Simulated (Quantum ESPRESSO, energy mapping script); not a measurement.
## NiI2 monolayer: energy mapping under PBE+U (5.4 eV), QE, GBRV

Aim: the exchange couplings of NiI2 monolayer from the energies of a few collinear orders, and the ordering temperature that they give.

Calculated with Quantum ESPRESSO 7.5; PBE with U = 5.4 eV on Ni d, ortho-atomic projectors; plane waves, U on orthogonalised atomic orbitals unless named otherwise, collinear spin, no spin–orbit coupling.

**1. The structure**

The cell holds 3 atoms: 1 Ni and 2 I. Cell: a = 3.892 Å, b = 3.892 Å, c = 18.272 Å, α = 90.0°, β = 90.0°, γ = 120.0°. It derives from NiI2. one layer cut from the bulk crystal, unrelaxed, 15 A of vacuum. Vacuum lies along c.

The U corrects the self-interaction that lets semilocal functionals spread d and f electrons too far. Its value here is typed, not computed. These runs use Quantum ESPRESSO.

**2. Which atoms carry moments**

One run in the crystal's own cell, under PBE with U = 4.8 eV on Ni d, ortho-atomic projectors, Quantum ESPRESSO with GBRV potentials, shows which elements keep a moment. Transition or f elements with 0.3 μB or more enter the spin model; moments induced on other atoms do not.

File pw.in:

```
&control
  calculation = 'scf'
  prefix = 'pw'
  outdir = './tmp/'
  pseudo_dir = './pseudo/'
  verbosity = 'low'
/
&system
  ibrav = 0
  nat = 3
  ntyp = 2
  ecutwfc = 45
  ecutrho = 360
  nbnd = 26
  occupations = 'smearing'
  smearing = 'fd'
  degauss = 0.00367493
  nspin = 2
  starting_magnetization(1) = 0.1111
/
&electrons
  conv_thr = 7.5e-09
  electron_maxstep = 120
  mixing_beta = 0.3
  mixing_mode = 'plain'
/
ATOMIC_SPECIES
  Ni 58.6934 Ni.upf
  I 126.9045 I.upf
CELL_PARAMETERS angstrom
  3.89200007 0.00000000 0.00000000
  -1.94600004 3.37057094 0.00000000
  0.00000000 0.00000000 18.27233300
ATOMIC_POSITIONS crystal
  Ni 0.00000000 0.00000000 0.50000000
  I 0.66666667 0.33333333 0.58954300
  I 0.33333333 0.66666667 0.41045700
K_POINTS automatic
  6 6 1 0 0 0
HUBBARD {ortho-atomic}
U Ni-3d 4.8
```

The run is started by

```
$ OMP_NUM_THREADS=1 mpirun -n 4 pw.x -nk 4 -in pw.in > pw.out
```

The program printed:

```text
Program PWSCF v.7.5 starts
[...]
unit-cell volume          =    1617.5843 (a.u.)^3
     number of atoms/cell      =            3
[...]
number of electrons       =        32.00
     number of Kohn-Sham states=           26
     kinetic-energy cutoff     =      45.0000  Ry
     charge density cutoff     =     360.0000  Ry
     scf convergence threshold =      7.5E-09
[...]
Exchange-correlation= SLA  PW   PBE  PBE
[...]
Hubbard projectors: ortho-atomic
     Hubbard parameters of DFT+U (Dudarev formulation) in eV:
[...]
atomic species   magnetization
[...]
12 Sym. Ops., with inversion, found
[...]
number of k points=     7  Fermi-Dirac smearing, width (Ry)=  0.0037
[...]
Number of occupied Hubbard levels =    8.0000
     Atomic wfc used for Hubbard projectors are orthogonalized
[...]
iteration #  1     ecut=    45.00 Ry     beta= 0.30
[...]
Number of occupied Hubbard levels =    3.4929
[...]
total energy              =    -464.52198376 Ry
     estimated scf accuracy    <      27.85730696 Ry
     total magnetization       =     2.94 Bohr mag/cell
     absolute magnetization    =     3.01 Bohr mag/cell
     iteration #  2     ecut=    45.00 Ry     beta= 0.30
[...]
total energy              =    -473.34200916 Ry
     estimated scf accuracy    <      21.25671109 Ry
     total magnetization       =     0.23 Bohr mag/cell
     absolute magnetization    =     0.27 Bohr mag/cell
     iteration #  3     ecut=    45.00 Ry     beta= 0.30
[...]
total energy              =    -473.73031495 Ry
     estimated scf accuracy    <       4.49792677 Ry
     total magnetization       =     0.49 Bohr mag/cell
     absolute magnetization    =     0.49 Bohr mag/cell
[...]
total energy              =    -474.50465762 Ry
[...]
iteration # 19     ecut=    45.00 Ry     beta= 0.30
[...]
total energy              =    -474.50465765 Ry
     estimated scf accuracy    <       0.00000002 Ry
     total magnetization       =     2.00 Bohr mag/cell
     absolute magnetization    =     2.07 Bohr mag/cell
     iteration # 20     ecut=    45.00 Ry     beta= 0.30
[...]
Magnetic moment per site  (integrated on atomic sphere of radius R)
     atom   1 (R=0.295)  charge= 16.8416  magn=  1.4952
     atom   2 (R=0.295)  charge=  4.2623  magn=  0.1622
     atom   3 (R=0.295)  charge=  4.2623  magn=  0.1622
     End of self-consistent calculation
     =================== HUBBARD OCCUPATIONS ===================
     ------------------------ ATOM    1 ------------------------
     Tr[ns(  1)] (up, down, total) =   4.96851  3.48093  8.44944
     Atomic magnetic moment for atom   1 =   1.48758
     SPIN  1
     eigenvalues:
       0.992  0.992  0.993  0.996  0.996
     eigenvectors (columns):
      -0.000 -0.000  1.000  0.000 -0.000
       0.378 -0.292 -0.000 -0.874  0.091
[...]
occupation matrix ns (before diag.):
[...]
SPIN  2
     eigenvalues:
[...]
eigenvectors (columns):
[...]
occupation matrix ns (before diag.):
[...]
-0.000  0.000  0.335  0.762  0.000
      -0.000  0.335 -0.000  0.000  0.762
     Number of occupied Hubbard levels =    8.4494
 ------ SPIN UP ------------
          k = 0.0000 0.0000 0.0000 (  8239 PWs)   bands (ev):
  -105.9572 -66.3982 -66.2986 -66.2986 -14.4664 -13.7841  -7.1684  -7.1684
    -6.6754  -6.2244  -6.2244  -5.1225  -2.9466  -1.6636  -1.6636  -1.3269
    -1.3269   2.4728   3.6141   3.8194   3.8279   4.8974   5.4450   5.4450
     5.9987   7.0765
          k = 0.0000 0.1925 0.0000 (  8217 PWs)   bands (ev):
[...]
6.2644   6.6305
          k = 0.0000 0.3849 0.0000 (  8246 PWs)   bands (ev):
[...]
6.2444   7.6696
          k = 0.0000-0.5774 0.0000 (  8242 PWs)   bands (ev):
[...]
------ SPIN DOWN ----------
[...]
k = 0.0000-0.5774 0.0000 (  8242 PWs)   bands (ev):
[...]
k = 0.1667 0.4811 0.0000 (  8265 PWs)   bands (ev):
[...]
7.0134   7.7786
          k = 0.3333 0.5774 0.0000 (  8274 PWs)   bands (ev):
[...]
-5.5417  -4.8195  -4.1701  -4.0529  -4.0529  -3.2142  -3.2142  -0.0946
    -0.0946   2.5483   4.8889   4.8889   6.2674   7.0645   7.3149   7.3149
     7.8059   8.2460
     the Fermi energy is    -0.8073 ev
!    total energy              =    -474.50465766 Ry
     estimated scf accuracy    <          1.2E-09 Ry
     smearing contrib. (-TS)   =      -0.00000026 Ry
     internal energy E=F+TS    =    -474.50465740 Ry
     The total energy is F=E-TS. E is the sum of the following terms:
     one-electron contribution =   -1255.14029464 Ry
     hartree contribution      =     630.17229583 Ry
     xc contribution           =    -132.36401091 Ry
     ewald contribution        =     282.74679174 Ry
     Hubbard energy            =       0.08056057 Ry
     total magnetization       =     2.00 Bohr mag/cell
     absolute magnetization    =     2.07 Bohr mag/cell
     convergence has been achieved in  20 iterations
=------------------------------------------------------------------------------=
   JOB DONE.
=------------------------------------------------------------------------------=
```

Elapsed: 92 s, on 4 MPI ranks of Arm Neoverse N1, shared host; peak memory 1.2 GiB.

Spin moment in the sphere by atom:

```csv
atom,spin moment in the sphere (μB)
Ni1,1.50
I2,0.16
I3,0.16
```

The run ends ferromagnetic; Ni carries the moments.

**3. Run 1 (parallel; cell A, 6 atoms)**

Each cell gets its own parallel run on the same mesh, so that most of the mesh error cancels in the differences.

The potential files are GBRV's for PBE; pw.x takes the functional from them.

File pw.in:

```
&control
  calculation = 'scf'
  prefix = 'pw'
  outdir = './tmp/'
  pseudo_dir = './pseudo/'
  verbosity = 'low'
/
&system
  ibrav = 0
  nat = 6
  ntyp = 2
  ecutwfc = 45
  ecutrho = 360
  nbnd = 47
  occupations = 'smearing'
  smearing = 'fd'
  degauss = 0.00367493
  nspin = 2
  starting_magnetization(1) = 0.1111
/
&electrons
  conv_thr = 1.5e-08
  electron_maxstep = 120
  mixing_beta = 0.3
  mixing_mode = 'plain'
/
ATOMIC_SPECIES
  Ni 58.6934 Ni.upf
  I 126.9045 I.upf
CELL_PARAMETERS angstrom
  3.89200007 0.00000000 0.00000000
  -3.89200007 6.74114187 0.00000000
  0.00000000 0.00000000 18.27233300
ATOMIC_POSITIONS crystal
  Ni 0.00000000 0.00000000 0.50000000
  Ni 0.00000000 0.50000000 0.50000000
  I 0.66666667 0.16666667 0.58954300
  I 0.66666667 0.66666667 0.58954300
  I 0.33333333 0.33333333 0.41045700
  I 0.33333333 0.83333333 0.41045700
K_POINTS automatic
  6 3 1 0 0 0
HUBBARD {ortho-atomic}
U Ni-3d 5.4
```

The program printed:

```text
[banner, memory and clock lines left out]
Program PWSCF v.7.5 starts
[...]
unit-cell volume          =    3235.1685 (a.u.)^3
     number of atoms/cell      =            6
[...]
number of electrons       =        64.00
     number of Kohn-Sham states=           47
     kinetic-energy cutoff     =      45.0000  Ry
     charge density cutoff     =     360.0000  Ry
     scf convergence threshold =      1.5E-08
[...]
Exchange-correlation= SLA  PW   PBE  PBE
[...]
Hubbard projectors: ortho-atomic
     Hubbard parameters of DFT+U (Dudarev formulation) in eV:
[...]
atomic species   magnetization
[...]
4 Sym. Ops., with inversion, found
[...]
number of k points=     8  Fermi-Dirac smearing, width (Ry)=  0.0037
[...]
Number of occupied Hubbard levels =   16.0000
     Atomic wfc used for Hubbard projectors are orthogonalized
[...]
iteration #  1     ecut=    45.00 Ry     beta= 0.30
[...]
Number of occupied Hubbard levels =    7.4901
[...]
total energy              =    -930.69964797 Ry
     estimated scf accuracy    <      52.00105121 Ry
     total magnetization       =     6.48 Bohr mag/cell
     absolute magnetization    =     6.65 Bohr mag/cell
     iteration #  2     ecut=    45.00 Ry     beta= 0.30
[...]
total energy              =    -946.53891792 Ry
     estimated scf accuracy    <      39.43168716 Ry
     total magnetization       =     0.42 Bohr mag/cell
     absolute magnetization    =     0.51 Bohr mag/cell
     iteration #  3     ecut=    45.00 Ry     beta= 0.30
[...]
total energy              =    -947.48139887 Ry
     estimated scf accuracy    <       7.94360924 Ry
     total magnetization       =     1.35 Bohr mag/cell
     absolute magnetization    =     1.36 Bohr mag/cell
     iteration #  4     ecut=    45.00 Ry     beta= 0.30
[...]
total energy              =    -948.61196824 Ry
     estimated scf accuracy    <       1.33649523 Ry
     total magnetization       =     4.00 Bohr mag/cell
     absolute magnetization    =     4.16 Bohr mag/cell
     iteration #  5     ecut=    45.00 Ry     beta= 0.30
[...]
total energy              =    -948.96133010 Ry
     estimated scf accuracy    <       0.30854563 Ry
     total magnetization       =     4.00 Bohr mag/cell
     absolute magnetization    =     4.07 Bohr mag/cell
     iteration #  6     ecut=    45.00 Ry     beta= 0.30
[...]
total energy              =    -948.96823940 Ry
     estimated scf accuracy    <       0.13718271 Ry
     total magnetization       =     4.00 Bohr mag/cell
     absolute magnetization    =     4.11 Bohr mag/cell
     iteration #  7     ecut=    45.00 Ry     beta= 0.30
[...]
total energy              =    -948.98821128 Ry
     estimated scf accuracy    <       0.00644262 Ry
     total magnetization       =     4.00 Bohr mag/cell
     absolute magnetization    =     4.13 Bohr mag/cell
     iteration #  8     ecut=    45.00 Ry     beta= 0.30
[...]
total energy              =    -948.98959933 Ry
     estimated scf accuracy    <       0.00938687 Ry
     total magnetization       =     4.00 Bohr mag/cell
     absolute magnetization    =     4.14 Bohr mag/cell
     iteration #  9     ecut=    45.00 Ry     beta= 0.30
[...]
total energy              =    -948.98932635 Ry
     estimated scf accuracy    <       0.00595582 Ry
     total magnetization       =     4.00 Bohr mag/cell
     absolute magnetization    =     4.14 Bohr mag/cell
     iteration # 10     ecut=    45.00 Ry     beta= 0.30
[...]
total energy              =    -948.98950383 Ry
     estimated scf accuracy    <       0.00159499 Ry
     total magnetization       =     4.00 Bohr mag/cell
     absolute magnetization    =     4.14 Bohr mag/cell
[...]
total energy              =    -948.98964619 Ry
[...]
iteration # 17     ecut=    45.00 Ry     beta= 0.30
[...]
total energy              =    -948.98964716 Ry
     estimated scf accuracy    <       0.00000026 Ry
     total magnetization       =     4.00 Bohr mag/cell
     absolute magnetization    =     4.14 Bohr mag/cell
     iteration # 18     ecut=    45.00 Ry     beta= 0.30
[...]
total energy              =    -948.98964741 Ry
     estimated scf accuracy    <       0.00000031 Ry
     total magnetization       =     4.00 Bohr mag/cell
     absolute magnetization    =     4.14 Bohr mag/cell
     iteration # 19     ecut=    45.00 Ry     beta= 0.30
[...]
occupation matrix ns (before diag.):
[...]
------------------------ ATOM    2 ------------------------
     Tr[ns(  2)] (up, down, total) =   4.97119  3.45281  8.42400
     Atomic magnetic moment for atom   2 =   1.51839
     SPIN  1
     eigenvalues:
[...]
eigenvectors (columns):
[...]
occupation matrix ns (before diag.):
[...]
SPIN  2
     eigenvalues:
[...]
eigenvectors (columns):
[...]
occupation matrix ns (before diag.):
       0.988  0.000 -0.000  0.000  0.000
       0.000  0.475  0.000 -0.000  0.343
      -0.000  0.000  0.475  0.343  0.000
       0.000 -0.000  0.343  0.757 -0.000
       0.000  0.343  0.000 -0.000  0.757
     Number of occupied Hubbard levels =   16.8480
 ------ SPIN UP ------------
          k = 0.0000 0.0000 0.0000 ( 16481 PWs)   bands (ev):
  -106.1276-106.1275 -66.5636 -66.5635 -66.4677 -66.4674 -66.4673 -66.4673
   -14.4647 -13.7763 -13.4362 -13.3936  -7.5993  -7.5992  -7.5732  -7.3516
    -7.0769  -7.0107  -6.6762  -6.6611  -6.6611  -6.5142  -5.6271  -5.3953
    -5.2347  -3.6182  -3.0993  -2.9417  -2.2553  -1.7871  -1.6603  -1.6603
    -1.3518  -1.3518   1.4728   2.4589   3.6013   3.8200   3.8263   3.8312
     4.4886   4.4923   4.8950   5.4123   5.4123   6.0056   6.0637
          k = 0.0000 0.1925 0.0000 ( 16463 PWs)   bands (ev):
  -106.1276-106.1275 -66.5636 -66.5635 -66.4676 -66.4674 -66.4674 -66.4673
   -14.2648 -13.7884 -13.6666 -13.4445  -7.5878  -7.5790  -7.5747  -7.4571
    -6.9104  -6.9060  -6.7332  -6.7070  -6.6354  -6.5629  -5.3663  -5.1920
    -4.6356  -3.6065  -3.0400  -2.8024  -2.7045  -2.3909  -2.3475  -2.1181
    -1.6700  -1.4295   2.0646   3.0852   3.7053   3.9374   4.0603   4.4427
     4.4690   4.9588   5.0318   5.4154   5.6843   5.7995   5.9707
          k = 0.1667 0.0962 0.0000 ( 16482 PWs)   bands (ev):
  -106.1276-106.1275 -66.5636 -66.5635 -66.4677 -66.4675 -66.4674 -66.4673
   -14.2648 -13.6666 -13.4940 -13.3428  -7.5878  -7.5791  -7.5663  -7.3605
    -6.9223  -6.9104  -6.7070  -6.7010  -6.6354  -6.6050  -5.5460  -5.1920
[...]
5.0318   5.0796   5.4393   5.5957   5.6843   5.9707   6.0458
          k = 0.1667 0.2887 0.0000 ( 16440 PWs)   bands (ev):
  -106.1276-106.1275 -66.5636 -66.5635 -66.4676 -66.4675 -66.4674 -66.4673
[...]
5.2829   5.2829   5.5410   5.5410   5.8532   5.8534   6.0192
          k = 0.3333 0.1925 0.0000 ( 16511 PWs)   bands (ev):
  -106.1276-106.1275 -66.5636 -66.5635 -66.4677 -66.4676 -66.4674 -66.4673
[...]
5.0796   5.4154   5.4393   5.5957   5.7994   6.0457   6.0786
          k = 0.3333-0.0000 0.0000 ( 16494 PWs)   bands (ev):
  -106.1276-106.1275 -66.5636 -66.5635 -66.4676 -66.4676 -66.4675 -66.4673
[...]
5.2829   5.5410   5.8532   6.0191   6.1432   6.1974   6.7342
          k =-0.5000-0.2887 0.0000 ( 16484 PWs)   bands (ev):
  -106.1276-106.1275 -66.5636 -66.5635 -66.4677 -66.4677 -66.4674 -66.4673
[...]
4.4923   4.4923   6.0637   6.0637   6.5556   6.5556   6.5865
          k =-0.5000-0.0962 0.0000 ( 16530 PWs)   bands (ev):
  -106.1276-106.1275 -66.5636 -66.5635 -66.4677 -66.4676 -66.4675 -66.4674
[...]
5.4393   5.4393   5.5957   5.5957   6.0457   6.0457   6.7040
 ------ SPIN DOWN ----------
          k = 0.0000 0.0000 0.0000 ( 16481 PWs)   bands (ev):
  -104.0777-104.0776 -64.5319 -64.5318 -64.5023 -64.5020 -64.5019 -64.5018
[...]
4.6166   4.6589   4.9803   5.5496   5.5496   6.0353   6.2104
          k = 0.0000 0.1925 0.0000 ( 16463 PWs)   bands (ev):
  -104.0777-104.0776 -64.5319 -64.5318 -64.5022 -64.5020 -64.5020 -64.5019
[...]
4.5769   5.0161   5.1302   5.5650   5.7752   5.8646   6.1362
          k = 0.1667 0.0962 0.0000 ( 16482 PWs)   bands (ev):
  -104.0777-104.0776 -64.5319 -64.5318 -64.5023 -64.5021 -64.5020 -64.5019
[...]
5.1302   5.1865   5.5830   5.7562   5.7751   6.1204   6.1225
          k = 0.1667 0.2887 0.0000 ( 16440 PWs)   bands (ev):
  -104.0777-104.0776 -64.5319 -64.5318 -64.5022 -64.5021 -64.5020 -64.5019
[...]
5.3153   5.3153   5.6362   5.6362   5.9651   5.9653   6.1677
          k = 0.3333 0.1925 0.0000 ( 16511 PWs)   bands (ev):
  -104.0776-104.0776 -64.5318 -64.5318 -64.5023 -64.5022 -64.5020 -64.5019
[...]
5.1865   5.5650   5.5830   5.7562   5.8646   6.1225   6.1362
          k = 0.3333-0.0000 0.0000 ( 16494 PWs)   bands (ev):
  -104.0776-104.0776 -64.5319 -64.5318 -64.5022 -64.5022 -64.5021 -64.5019
[...]
5.3153   5.6362   5.9651   6.1677   6.2596   6.2976   6.8626
          k =-0.5000-0.2887 0.0000 ( 16484 PWs)   bands (ev):
  -104.0776-104.0776 -64.5318 -64.5318 -64.5024 -64.5023 -64.5020 -64.5020
[...]
0.2199   0.2199   1.7640   1.7640   3.9253   3.9253   4.6166   4.6166
     4.6589   4.6589   6.2104   6.2104   6.6164   6.6164   6.6505
          k =-0.5000-0.0962 0.0000 ( 16530 PWs)   bands (ev):
  -104.0776-104.0776 -64.5318 -64.5318 -64.5023 -64.5023 -64.5021 -64.5020
   -13.3169 -13.3169 -13.1001 -13.1001  -6.2095  -6.2095  -5.7039  -5.7039
    -5.6248  -5.6247  -5.0053  -5.0052  -4.7280  -4.7280  -3.6926  -3.6926
    -3.4425  -3.4425  -3.1661  -3.1661  -2.9902  -2.9902  -0.1055  -0.1054
     0.2074   0.2075   2.4829   2.4829   4.4434   4.4434   5.1865   5.1865
     5.5830   5.5830   5.7562   5.7562   6.1225   6.1225   6.7708
     the Fermi energy is    -0.7714 ev
!    total energy              =    -948.98964756 Ry
     estimated scf accuracy    <          4.4E-09 Ry
     smearing contrib. (-TS)   =      -0.00000018 Ry
     internal energy E=F+TS    =    -948.98964738 Ry
     The total energy is F=E-TS. E is the sum of the following terms:
     one-electron contribution =   -2509.91915286 Ry
     hartree contribution      =    1259.99037391 Ry
     xc contribution           =    -264.72715351 Ry
     ewald contribution        =     565.49358473 Ry
     Hubbard energy            =       0.17270035 Ry
     total magnetization       =     4.00 Bohr mag/cell
     absolute magnetization    =     4.14 Bohr mag/cell
     convergence has been achieved in  21 iterations
```

It took 5.2 min on 4 MPI ranks; peak memory 2.5 GiB; 21 min of CPU time.

Spin moment in the sphere by atom:

```csv
atom,spin moment in the sphere (μB)
Ni1,1.53
Ni2,1.53
I3,0.15
I4,0.15
I5,0.15
I6,0.15
```

The run ends ferromagnetic.

(Continued in part 2 of 2.)

[Logs and program files are shortened in this print: banners, set-up blocks, solver, clock and traceback lines can be left out without a mark of their own.]

[Logs are printed without paths, hosts, clocks, repeated set-up lines and the standing remarks that a program may print on its own settings, such as how far it seeks lower states.]

[Hosts, paths, dates, database ids (printed as entryN), source tags and the programs' standing remarks are cut or masked in the printed files.]

[Where a cell is said to come from a database of computed structures, the database is the Materials Project.]
